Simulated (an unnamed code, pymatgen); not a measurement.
**LiCu3S3: diffraction from a script**

Aim: the powder lines of LiCu3S3, from the structure by a short script. The structure is made up (other elements in a known structure type) and was relaxed with DFT (PBE) in that symmetry; it need not be stable.

Library: pymatgen 2026.9.24; kinematic powder X-ray diffraction, neutral independent atoms without anomalous dispersion, Lorentz-polarisation factor of an unpolarised beam without monochromator. For the neutron runs: kinematic powder neutron diffraction, constant wavelength, bound coherent scattering lengths of natural elements, Lorentz factor 1/(sin² θ cos θ), nuclear scattering alone.

## Run 1: Cu Kα1 X-rays, λ = 1.54056 Å

File sample.cif:

```cif
data_sample
_cell_length_a 3.34359
_cell_length_b 3.34359
_cell_length_c 10.24841
_cell_angle_alpha 90.0000
_cell_angle_beta 90.0000
_cell_angle_gamma 90.0000
_space_group_name_H-M_alt 'P4mm'
_space_group_IT_number 99
loop_
_space_group_symop_operation_xyz
  'x,y,z'
  '-y,x,z'
  '-x,-y,z'
  'y,-x,z'
  '-x,y,z'
  'y,x,z'
  'x,-y,z'
  '-y,-x,z'
loop_
_atom_site_label
_atom_site_type_symbol
_atom_site_fract_x
_atom_site_fract_y
_atom_site_fract_z
_atom_site_occupancy
  Cu1 Cu 0.000000 0.000000 0.54128 1
  Cu2 Cu 0.500000 0.500000 0.25477 1
  Cu3 Cu 0.000000 0.000000 0.99438 1
  S1 S 0.500000 0.500000 0.49255 1
  S2 S 0.000000 0.000000 0.20332 1
  S3 S 0.000000 0.000000 0.78602 1
  Li1 Li 0.500000 0.500000 0.74058 1
```

run.py:

```python
from pymatgen.analysis.diffraction.xrd import XRDCalculator
from pymatgen.core import Structure

s = Structure.from_file("sample.cif")
print(s.composition.formula, "|", len(s), "sites | density %.3f g/cm^3" % s.density)
calc = XRDCalculator(wavelength="CuKa1", debye_waller_factors={"Cu": 1.07, "S": 1.5, "Li": 2.39})
pat = calc.get_pattern(s, two_theta_range=(5, 70))
rows = sorted(zip(pat.y, pat.x, pat.d_hkls, pat.hkls), key=lambda r: -r[0])[:25]
print("the strongest lines\n     I   2theta       d  hkl")
for i, tt, d, hkls in rows:
    print("%6.1f %8.3f %7.4f  " % (i, tt, d) + " ".join("(" + " ".join(map(str, h["hkl"])) + ")x%d" % h["multiplicity"] for h in hkls))
```

```console
$ python run.py
```

```text
Li1 Cu3 S3 | 7 sites | density 4.258 g/cm^3
the strongest lines
     I   2theta       d  hkl
 100.0   38.028  2.3643  (1 1 0)x4
  53.2   28.048  3.1787  (1 0 1)x8
  51.0   31.934  2.8002  (1 0 2)x8
  42.6    8.621 10.2484  (0 0 1)x2
  42.2   52.632  1.7375  (1 1 4)x8
  40.9   34.993  2.5621  (0 0 4)x2
  34.9   52.309  1.7475  (1 0 5)x8
  28.5   54.871  1.6718  (2 0 0)x4
  27.8   26.638  3.3436  (1 0 0)x4
  23.1   26.063  3.4161  (0 0 3)x2
  17.5   66.756  1.4001  (2 0 4)x8
  16.0   46.684  1.9441  (1 1 3)x8
  10.7   64.908  1.4354  (2 1 2)x16
   7.6   62.744  1.4796  (2 1 1)x16
   7.6   60.849  1.5211  (1 0 6)x8
   6.2   17.291  5.1242  (0 0 2)x2
   5.9   61.723  1.5016  (2 0 3)x8
   4.4   39.067  2.3038  (1 1 1)x8
   3.7   44.514  2.0337  (1 0 4)x8
   3.5   62.013  1.4953  (2 1 0)x8
   2.7   42.054  2.1468  (1 1 2)x8
   2.1   59.652  1.5487  (1 1 5)x8
   1.6   44.148  2.0497  (0 0 5)x2
   1.4   63.488  1.4641  (0 0 7)x2
   1.3   55.659  1.6500  (2 0 1)x8
```

It took 1.5 s on 4 threads of Arm Neoverse V2 (shared host), peak memory 0.17 GiB.

25 lines are printed; the strongest is 110 at 38.03° (d = 2.364 Å).

## Run 2: neutrons of λ = 1.225 Å

File run.py:

```python
from pymatgen.analysis.diffraction.neutron import NDCalculator
from pymatgen.core import Structure

s = Structure.from_file("sample.cif")
print(s.composition.formula, "|", len(s), "sites | density %.3f g/cm^3" % s.density)
calc = NDCalculator(wavelength=1.225, debye_waller_factors={"Cu": 0.35, "S": 0.38, "Li": 0.52})
pat = calc.get_pattern(s, two_theta_range=(0, 45))
from math import pi
print("  2theta        Q        d        I  hkl")
for tt, d, i, hkls in zip(pat.x, pat.d_hkls, pat.y, pat.hkls):
    if i >= 1:
        print(f"{tt:8.3f} {2 * pi / d:8.4f} {d:8.4f} {i:8.2f}  " + " ".join("(" + " ".join(map(str, h["hkl"])) + ")x%d" % h["multiplicity"] for h in hkls))
```

```console
$ python run.py
```

```text
Li1 Cu3 S3 | 7 sites | density 4.258 g/cm^3
  2theta        Q        d        I  hkl
   6.853   0.6131  10.2484    60.06  (0 0 1)x2
  13.730   1.2262   5.1242    12.96  (0 0 2)x2
  20.658   1.8393   3.4161    28.47  (0 0 3)x2
  21.111   1.8792   3.3436    34.88  (1 0 0)x4
  22.220   1.9767   3.1787    67.77  (1 0 1)x8
  25.269   2.2438   2.8002    55.65  (1 0 2)x8
  27.662   2.4524   2.5621    37.48  (0 0 4)x2
  29.705   2.6295   2.3895     2.62  (1 0 3)x8
  30.029   2.6576   2.3643   100.00  (1 1 0)x4
  30.837   2.7274   2.3038    12.14  (1 1 1)x8
  33.155   2.9268   2.1468     9.11  (1 1 2)x8
  34.774   3.0654   2.0497     2.42  (0 0 5)x2
  35.057   3.0896   2.0337     8.75  (1 0 4)x8
  36.729   3.2319   1.9441    36.98  (1 1 3)x8
  41.037   3.5956   1.7475    73.57  (1 0 5)x8
  41.282   3.6162   1.7375    69.37  (1 1 4)x8
  42.984   3.7583   1.6718    50.31  (2 0 0)x4
  43.581   3.8080   1.6500     6.24  (2 0 1)x8
```

It took 1.4 s on 4 threads of Arm Neoverse V2, on a shared host, peak memory 0.17 GiB.

18 lines are printed; the strongest is 110 at 30.03° (d = 2.364 Å).

## Run 3: Cu Kα (mean) X-rays, λ = 1.54184 Å

File run.py:

```python
from pymatgen.analysis.diffraction.xrd import XRDCalculator
from pymatgen.core import Structure

s = Structure.from_file("sample.cif")
print(s.composition.formula, "|", len(s), "sites | density %.3f g/cm^3" % s.density)
calc = XRDCalculator(wavelength="CuKa")
pat = calc.get_pattern(s, two_theta_range=(0, 70))
rows = sorted(zip(pat.y, pat.x, pat.d_hkls, pat.hkls), key=lambda r: -r[0])[:25]
print("the strongest lines\n     I   2theta       d  hkl")
for i, tt, d, hkls in rows:
    print("%6.1f %8.3f %7.4f  " % (i, tt, d) + " ".join("(" + " ".join(map(str, h["hkl"])) + ")x%d" % h["multiplicity"] for h in hkls))
```

```console
$ python run.py
```

```text
Li1 Cu3 S3 | 7 sites | density 4.258 g/cm^3
the strongest lines
     I   2theta       d  hkl
 100.0   38.061  2.3643  (1 1 0)x4
  50.4   28.072  3.1787  (1 0 1)x8
  48.2   31.961  2.8002  (1 0 2)x8
  46.1   52.679  1.7375  (1 1 4)x8
  40.2   35.023  2.5621  (0 0 4)x2
  38.4    8.628 10.2484  (0 0 1)x2
  38.1   52.356  1.7475  (1 0 5)x8
  31.8   54.920  1.6718  (2 0 0)x4
  26.2   26.661  3.3436  (1 0 0)x4
  21.8   26.085  3.4161  (0 0 3)x2
  21.3   66.819  1.4001  (2 0 4)x8
  16.5   46.725  1.9441  (1 1 3)x8
  11.7   64.968  1.4354  (2 1 2)x16
   8.8   62.802  1.4796  (2 1 1)x16
   8.5   60.905  1.5211  (1 0 6)x8
   6.7   61.780  1.5016  (2 0 3)x8
   5.6   17.306  5.1242  (0 0 2)x2
   4.4   39.101  2.3038  (1 1 1)x8
   4.1   62.070  1.4953  (2 1 0)x8
   3.8   44.553  2.0337  (1 0 4)x8
   2.6   42.090  2.1468  (1 1 2)x8
   2.5   59.707  1.5487  (1 1 5)x8
   1.6   44.187  2.0497  (0 0 5)x2
   1.6   63.547  1.4641  (0 0 7)x2
   1.4   55.709  1.6500  (2 0 1)x8
```

It took 1.4 s on 4 threads of Arm Neoverse V2, on a shared host, peak memory 0.18 GiB.

25 lines are printed; the strongest is 110 at 38.06° (d = 2.364 Å).

**Reading.** The cell of run 1 is tetragonal, P4mm. In the true structure no condition holds for general hkl: the lattice is primitive. The space group sets no further condition on zones or rows. Absences alone leave P4, P-4, P4/m, P422, P4mm, P-42m, P-4m2 and P4/mmm; intensities must choose among them.

[Logs are printed without paths, hosts, clocks, repeated set-up lines and the standing remarks that a program may print on its own settings, such as how far it seeks lower states.]

[A formula made up here can match a known compound.]
